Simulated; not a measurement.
**One crystal, many levels of theory: WS2/WSe2 (heterobilayer)**

Wanted: a ladder of band gaps for WS2/WSe2 (heterobilayer), cheapest first.

Method: density functionals, hybrids and G0W0, plane waves, PAW.

### 1. Starting point

The cell holds 6 atoms: 2 W, 2 S and 2 Se. Cell: a = 3.219 Å, b = 3.219 Å, c = 42.100 Å, α = 90.0°, β = 90.0°, γ = 120.0°. Regions: layer 1 (WS2), 3 atoms (1 W and 2 S); layer 2 (WSe2), 3 atoms (1 W and 2 Se). Vacuum lies along c.

The structure was relaxed with PBE-D3(BJ). At the settings of the band run the largest force is still 0.12 eV/Å. The runs that relaxed it are not among those shown. Spin-orbit coupling is left out unless a step names it. The default PAW set here is soft_2. Its files were made with PBE. The Coulomb interaction is cut off across the vacuum.

### 2. PBE on the 9×9×1 mesh

Levels along a band path, at the cheap level, show where the edges lie and whether the meshes to come will hold them.

This step: DFT, PBE, plane waves, PAW.

Contents of input.yaml:

```yaml
crystal:
  lattice:
    - [3.2186971181, 0.0, 0.0]
    - [-1.6093485591, 2.7874734714, 0.0]
    - [0.0, 0.0, 42.1]
  atoms:
    - { symbol: W, position: [0.3333333333, 0.6666666667, 0.424600387] }
    - { symbol: S, position: [0.6666666667, 0.3333333333, 0.4614592014] }
    - { symbol: S, position: [0.6666666667, 0.3333333333, 0.3876700967] }
    - { symbol: W, position: [0.6666666667, 0.3333333333, 0.571715632] }
    - { symbol: Se, position: [0.0, 0.0, 0.6123299033] }
    - { symbol: Se, position: [0.0, 0.0, 0.5311489158] }
  periodic: [true, true, false]
kpoints:
  mp_grid: { grid: [9, 9, 1] }
  band_path:
    path:
      - [0, 0, 0]
      - [0.5, 0, 0]
      - [0.3333333333333, 0.3333333333333, 0]
      - [0, 0, 0]
    npoints: 10
hamiltonian:
  xc: pbe
scf:
  occupations: { method: fermi_dirac, width: 0.02 }
  n_extra_bands: 6
output:
  eigenvalues: true
  forces: true
  stress: true
  write_density: true
  write_potential: true
  elf: true
  volumetric_format: npy
```

Started as:

```console
$ dft run input.yaml --threads 3 --pin off --max-ram 92160MiB --backend cuda --events-out ev --progress --plain --runs-dir out --devices 1 --max-vram 13GiB  # rebuilt from the run's record
```

Numbers of over 12 decimals in the logs are rounded to 6 here.

The program printed:

```text
scf.n_extra_bands = 6 over 36 filled bands (N_el = 72.0): the run solves 42 bands
GPUs: using 1 of 1 available (devices: 1).
Engine: dft, x86_64-unknown-linux-gnu
Pseudopotentials: kind: paw
Pseudopotential: W, paw, valence charge 14, recommended cutoff 420 eV (normal), W.paw
Pseudopotential: S, paw, valence charge 6, recommended cutoff 420 eV (normal), S.paw
Pseudopotential: Se, paw, valence charge 16, recommended cutoff 420 eV (normal), Se.paw
Functional definition: PBE
  parameter kappa = 0.804
  parameter beta = 0.066725
  exchange = pbe_x(kappa = kappa, mu = beta*pi^2/3)
  correlation = pbe_c(beta = beta)
device memory: the entry about to start is reckoned to put 6.1 GiB on a device that reports 37.1 GiB free (of which the cap on the GPU budget leaves the run 13.0 GiB)
GPU FFT provider: cuFFT
GPU libraries: cuBLAS 13.8.2, cuFFT 12.4.0, cuSOLVER 12.3.4
Crystal: 6 atoms, lattice volume = 377.723 Å³
Basis set: ecut = 420 eV, 7497 PW (Γ), exchange–correlation on 48×48×576 points (8 copies of the dense FFT grid, shifted against one another)
Bands: 42, of which v1, the nominal top of the filled ones, is band 36 counted from 1 (35 counted from 0)
Symmetry: 6 space group operations
Space group: P3m1 (ITA 156), of the structure as read, at distance tolerance 7.2e-5 Å
k-points: 12 of 81 (time reversal used)
Non-local potential: W, projectors of the file, l = 0: 3, l = 1: 2, l = 2: 2, l = 3: 1
Non-local potential: S, projectors of the file, l = 0: 2, l = 1: 2, l = 2: 2
Non-local potential: Se, projectors of the file, l = 0: 2, l = 1: 2, l = 2: 3, l = 3: 1
PAW form: soft (Blöchl's): semilocal exchange-correlation on the pseudo side does not see the compensation charge
PAW one-centre angular grid: W, 590 points (default); XC on 64 Gauss nodes
PAW one-centre angular grid: S, 110 points (default); XC on 64 Gauss nodes
PAW one-centre angular grid: Se, 590 points (default); XC on 64 Gauss nodes
Initial density: superposition of atomic densities (neutral atoms: chi_scale 0, normalization atom), corrected by the library's trained network
Initial wavefunctions: pseudopotential atomic-orbital guess
GPU buffer pool allocated for 165888 grid points (all kernels)
GPU transforms: local potential and band sums: pruned to the plane-wave sphere, on 24×24×288
Functional: x = pbe(κ = 0.804, μ = 0.219515), c = pbe(β = 0.066725)
SCF iter   1: F=—  HF=-33515.912907 eV  |F-HF|=—  |Δ(HF+E_count)|=         —  Δρ=2.83e-3  dr2=5.25e-2  ethr=1.77e-3  ⟨swp⟩=13.9  Hψ=3064  notcnv=0
preconditioner: auto → Resta (q_TF=auto, 2.070 Å⁻¹)  ε∞=3.0  [insulator: Δε(μ)=1.035 eV  Ē_g=8.171 eV  σ=0.020 eV  W_gap=1.00  n_scr=26 (ndim 8)  ℏωp=11.5 eV  f_vac=0.691  D(μ)=0.00/eV (n_scr^D=0)  ε∞_Penn≈3.0  vacuum switching on, ρ_ref=4.8e-3 e/Å³]
SCF iter   2: F=—  HF=-33515.924342 eV  |F-HF|=—  |Δ(HF+E_count)|=   1.14e-2  Δρ=1.87e-3  dr2=6.27e-2  ethr=7.29e-5  ⟨swp⟩=4.1  Hψ=1267  notcnv=0  defer=16
SCF iter   3: F=—  HF=-33515.921767 eV  |F-HF|=—  |Δ(HF+E_count)|=   2.57e-3  Δρ=1.10e-3  dr2=5.49e-3  ethr=7.29e-5  ⟨swp⟩=3.2  Hψ=820  notcnv=0  defer=16
SCF iter   4: F=—  HF=-33515.924167 eV  |F-HF|=—  |Δ(HF+E_count)|=   2.40e-3  Δρ=5.04e-4  dr2=2.73e-3  ethr=7.63e-6  ⟨swp⟩=3.6  Hψ=989  notcnv=0  defer=16
SCF iter   5: F=—  HF=-33515.924019 eV  |F-HF|=—  |Δ(HF+E_count)|=   1.48e-4  Δρ=1.08e-4  dr2=5.19e-5  ethr=3.79e-6  ⟨swp⟩=2.8  Hψ=772  notcnv=0  defer=16
SCF iter   6: F=—  HF=-33515.924459 eV  |F-HF|=—  |Δ(HF+E_count)|=   4.40e-4  Δρ=5.82e-5  dr2=2.81e-5  ethr=7.21e-8  ⟨swp⟩=3.5  Hψ=1132  notcnv=0  defer=16
SCF iter   7: F=—  HF=-33515.924462 eV  |F-HF|=—  |Δ(HF+E_count)|=   2.07e-6  Δρ=2.18e-5  dr2=6.85e-6  ethr=3.91e-8  ⟨swp⟩=3.0  Hψ=820  notcnv=0  defer=16
SCF iter   8: F=—  HF=-33515.924462 eV  |F-HF|=—  |Δ(HF+E_count)|=   3.37e-7  Δρ=9.19e-6  dr2=6.59e-7  ethr=9.51e-9  ⟨swp⟩=3.2  Hψ=813  notcnv=0  defer=16
SCF iter   9: F=—  HF=-33515.924462 eV  |F-HF|=—  |Δ(HF+E_count)|=   1.57e-7  Δρ=6.67e-6  dr2=4.24e-7  ethr=9.15e-10  ⟨swp⟩=3.3  Hψ=1045  notcnv=0  defer=16
SCF iter  10: F=-33515.924462 eV  HF=-33515.924462 eV  |F-HF|=3.22e-8  |Δ(HF+E_count)|=   5.08e-8  Δρ=1.88e-6  dr2=2.37e-8  ethr=1.39e-10  ⟨swp⟩=24.8  Hψ=6100  notcnv=0
SCF 1 converged in 10 iterations: F = -33515.924462 eV  dr2 = 2.37e-8
[...]
device memory: the entry about to start is reckoned to put 4.1 GiB on a device that reports 40.9 GiB free (of which the cap on the GPU budget leaves the run 13.0 GiB)
NSCF: frozen V_eff on 31 k-points
WARN: The output density's exchange-correlation potential varies sharply where the density is thin. Do not read a vacuum level from v_tot or v_xc, or from such a field of the output density. On a cell that repeats whose density bears no net charge and no dipole along the vacuum's axis use v_es (v_loc + v_h of the components); under efield.dipole_correction with no amplitude use v_es + v_field, which holds any externa [...]
SCF converged after 10 iterations
Free energy (F): -33515.924462 eV
Harris-Foulkes:  -33515.924462 eV  (|F-HF|=3.22e-8)
Internal energy: -33515.924462 eV  (E = F + TS)
E sigma→0 (E₀):  -33515.924462 eV
Fermi energy:    -4.545848 eV
--- Per-component energies (eV) ---
  E_band       = -2279.214420
  E_kinetic    = 1356.209632
  E_local      = -360890.320902  (includes V_loc(G=0)·N_el)
  E_nonlocal   = -1132.661051
  E_hartree    = 179531.254548
  E_xc         = -938.880603
  E_vxc        = -852.067229  (∫ρ·V_xc dr)
  E_paw        = -22148.551841  (= ΣΔE_a)
  E_vpaw       = 177.177429  (= ΣTr[D̂ρ^β])
  E_aug_tail   = -0.001318  (compensation charges beyond the density's cutoff)
  E_ewald      = 170707.027073
  E_smearing   = -0.000000  (= −TS)
  E_closure    = -0.000000  (closes the sum)
  Σ components = -33515.924462   (vs F -33515.924462, Δ=0.00e0)
--- Forces (eV/Å), atoms counted from 1 ---
  atom   1  W     -0.00000000    -0.00000000    -0.08830372
  atom   2  S      0.00000000     0.00000000    -0.02901037
  atom   3  S      0.00000000     0.00000000    -0.12102966
  atom   4  W     -0.00000000    -0.00000000     0.08461650
  atom   5  Se     0.00000000    -0.00000000     0.12397924
  atom   6  Se     0.00000000     0.00000000     0.02973568
  max |Σ_I F_I| component: 1.23e-5 eV/Å
--- 2D stress c σ (N/m, compression-positive) ---
        4.345633      -0.000000       0.000000
       -0.000000       4.345633       0.000000
        0.000000       0.000000       0.000000
  P = ½ c Tr σ = 4.3456 N/m
--- Band table (eV; the first three rows and the last of 12) ---
  k-point 0: bands = [... 32 lower, -6.0511, -6.0511, -5.8587, -5.0497, -2.8998, -2.8998, -2.6970, -2.6970, ... 2 higher]
  k-point 1: bands = [... 32 lower, -6.3778, -6.1667, -5.8802, -5.3312, -3.0334, -2.9609, -2.8710, -2.5493, ... 2 higher]
  k-point 2: bands = [... 32 lower, -6.6625, -6.5376, -6.2761, -6.0108, -3.4473, -3.1579, -3.0287, -2.6434, ... 2 higher]
  k-point 11: bands = [... 32 lower, -7.8749, -7.6753, -5.6908, -5.0818, -4.0349, -3.1139, -2.5175, -2.3534, ... 2 higher]
```

It took 10 s on 1 × NVIDIA H100 80GB HBM3 (shared by 6 runs) with 3 threads of AMD EPYC 7R13 (Zen 3), shared host; peak memory 1.1 GiB; 14 s of CPU time.

This step gave:

| Property | Result |
| --- | --- |
| filled bands | 36 |
| gap | 1.015 eV |
| valence top at | Γ |
| conduction bottom at | K |
| least direct gap | 1.047 eV |
| cell height | 42.1 Å |
| thickness between outer atoms | 9.458 Å |
| ionisation potential (top face) | 4.959 eV |
| electron affinity (top face) | 3.944 eV |

The gap is indirect, with the least direct gap 0.03 eV higher.

### 3. PBE+SOC on the 9×9×1 mesh

Spin-orbit coupling can split or shift the edges; a non-collinear run measures by how much.

This step: DFT, PBE with spin-orbit coupling, plane waves, PAW.

input.yaml, the sections that differ from step 2:

```yaml
kpoints:
  mp_grid: { grid: [9, 9, 1] }
  band_path:
    path: [[0.0, 0.0, 0.0], [0.5, 0.0, 0.0], [0.3333333333, 0.3333333333, 0.0]]
    npoints: 1
scf:
  occupations: { method: fermi_dirac, width: 0.02 }
  n_extra_bands: 12
magnetization:
  noncollinear: true
  spin_orbit: true
output:
  eigenvalues: true
  forces: true
  stress: true
# crystal, hamiltonian: as in step 2
```

The program printed:

```text
[...]
GPUs: using 1 of 1 available (devices: 1).
[...]
non-collinear run that drives no moment, with spin-orbit: no starting moment large enough to seed its density (crystal.atoms[].spin), no starting occupations that ask for one, no magnetisation constraint and no magnetic field, so the semilocal B_xc is pinned to zero
[...]
GPU FFT provider: cuFFT
GPU libraries: cuBLAS 13.8.2, cuFFT 12.4.0, cuSOLVER 12.3.4
Crystal: 6 atoms, lattice volume = 377.723 Å³
Basis set: ecut = 420 eV, 7497 PW (Γ), exchange–correlation on 48×48×576 points (8 copies of the dense FFT grid, shifted against one another)
Bands: 84, of which v1, the nominal top of the filled ones, is band 72 counted from 1 (71 counted from 0)
Symmetry: 6 space group operations + 6 with time reversal
[...]
k-points: 12 of 81 (time reversal used)
[...]
atom   2  S      0.00000000    -0.00000000    -0.03065814
  atom   3  S      0.00000000     0.00000000    -0.11878522
  atom   4  W     -0.00000000    -0.00000000     0.08469183
  atom   5  Se     0.00000000     0.00000000     0.13167539
  atom   6  Se     0.00000000     0.00000000     0.02129423
  max |Σ_I F_I| component: 7.55e-6 eV/Å
--- 2D stress c σ (N/m, compression-positive) ---
        4.280154      -0.000000       0.000000
       -0.000000       4.280154       0.000000
        0.000000       0.000000       0.000000
  P = ½ c Tr σ = 4.2802 N/m
--- Band table (eV; the first three rows and the last of 12) ---
  k-point 0: bands = [... 68 lower, -5.7490, -5.7490, -5.0073, -5.0073, -2.9686, -2.9686, -2.9183, -2.9183, ... 8 higher]
  k-point 1: bands = [... 68 lower, -5.8325, -5.7900, -5.3168, -5.2706, -3.1667, -3.1153, -2.9313, -2.8899, ... 8 higher]
  k-point 2: bands = [... 68 lower, -6.2495, -6.2495, -5.9558, -5.9462, -3.4853, -3.4852, -3.1918, -3.1614, ... 8 higher]
  k-point 11: bands = [... 68 lower, -5.8967, -5.4599, -5.2822, -4.8591, -4.0572, -4.0352, -3.2142, -3.1238, ... 8 higher]
[key lines of the parts left out:]
SCF converged after 12 iterations
Magnetization: |M| = 0.0000 μB,  M = (+0.0000, +0.0000, +0.0000) μB
Free energy (F): -33565.459355 eV
Fermi energy:    -4.461013 eV
```

The job ended after 6.5 s (1 × NVIDIA H100 80GB HBM3 (shared by 6 runs) with 3 threads; peak memory 1.2 GiB; 10 s of CPU time).

Numbers from this step:

```
gap                             : 0.8020 eV
valence top at                  : K
conduction bottom at            : K
least direct gap                : 0.8020 eV
cell height                     : 42.1 Å
thickness between outer atoms   : 9.458 Å
ionisation potential (top face) : 4.766 eV
electron affinity (top face)    : 3.964 eV
```

The gap stands −0.21 eV against PBE, and the valence top moves to (0.333, 0.333, 0.000).

### 4. HSE06 on the 9×9×1 mesh

HSE06 mixes in a quarter of exact exchange at short range. Exchange couples all pairs of k points, which makes a full band path dear, so levels are read on the mesh and at chosen points.

This step: DFT, HSE06, plane waves, PAW.

input.yaml: that of step 3 with these lines changed.

```diff
@@ -19,12 +19,7 @@
 hamiltonian:
-  xc: pbe
+  xc: hse06
 scf:
-  occupations: { method: fermi_dirac, width: 0.02 }
-  n_extra_bands: 12
-magnetization:
-  noncollinear: true
-  spin_orbit: true
+  occupations: { method: fixed }
+  n_extra_bands: 6
 output:
   eigenvalues: true
-  forces: true
-  stress: true
```

The program printed:

```text
[...]
GPUs: using 1 of 1 available (devices: 1).
[...]
davidson cushion auto → on  (no smearing: the cushion is to keep the highest requested band from converging to the state above it; pin scf.eigensolver.cushion to override)
[...]
GPU FFT provider: cuFFT
GPU libraries: cuBLAS 13.8.2, cuFFT 12.4.0, cuSOLVER 12.3.4
Crystal: 6 atoms, lattice volume = 377.723 Å³
Basis set: ecut = 420 eV, 7497 PW (Γ)
[...]
k-point 0: bands = [... 32 lower, -6.5542, -6.5542, -6.3205, -5.4424, -2.6090, -2.6090, -2.4374, -2.4374, ... 2 higher]
  k-point 1: bands = [... 32 lower, -6.9209, -6.7230, -6.3587, -5.7569, -2.7926, -2.6810, -2.6338, -2.2257, ... 2 higher]
  k-point 2: bands = [... 32 lower, -7.3022, -7.1631, -6.8169, -6.5082, -3.2636, -2.9496, -2.8032, -2.3369, ... 2 higher]
  k-point 11: bands = [... 32 lower, -8.7072, -8.4238, -6.1049, -5.4549, -4.0013, -2.9634, -2.2317, -2.0009, ... 2 higher]
  the weakly bound empty levels are not read free of the cell's end (exact_exchange)
[key lines of the parts left out:]
Free energy (F): -33521.931336 eV
Fermi energy:    -5.442394 eV
```

The job ended after 43 s (1 × NVIDIA H100 80GB HBM3 (shared by 6 runs) with 3 threads; peak memory 2.1 GiB; 74 s of CPU time).

This step gave:

| Item | Value |
| --- | --- |
| gap | 1.441 eV |
| valence top at | Γ |
| conduction bottom at | K |
| least direct gap | 1.454 eV |
| ionisation potential (top face) | 5.370 eV |
| electron affinity (top face) | 3.929 eV |

The gap stands +0.43 eV against PBE.

(Continued in part 2 of 2.)

[Paths, hosts, dates, memory and timing lines, banners, echoed tables and standing remarks are left out of the program output.]

[Logs are printed without paths, hosts, clocks, repeated set-up lines and the standing remarks that a program may print on its own settings, such as how far it seeks lower states.]

[Runs of the session that timed out or met a known fault of the program may be left out.]

[Cells called generated may have been cut or substituted from an entry of the Crystallography Open Database or the Materials Project.]

[Hosts, paths, dates, database ids (printed as entryN), source tags and the programs' standing remarks are cut or masked in the printed files.]
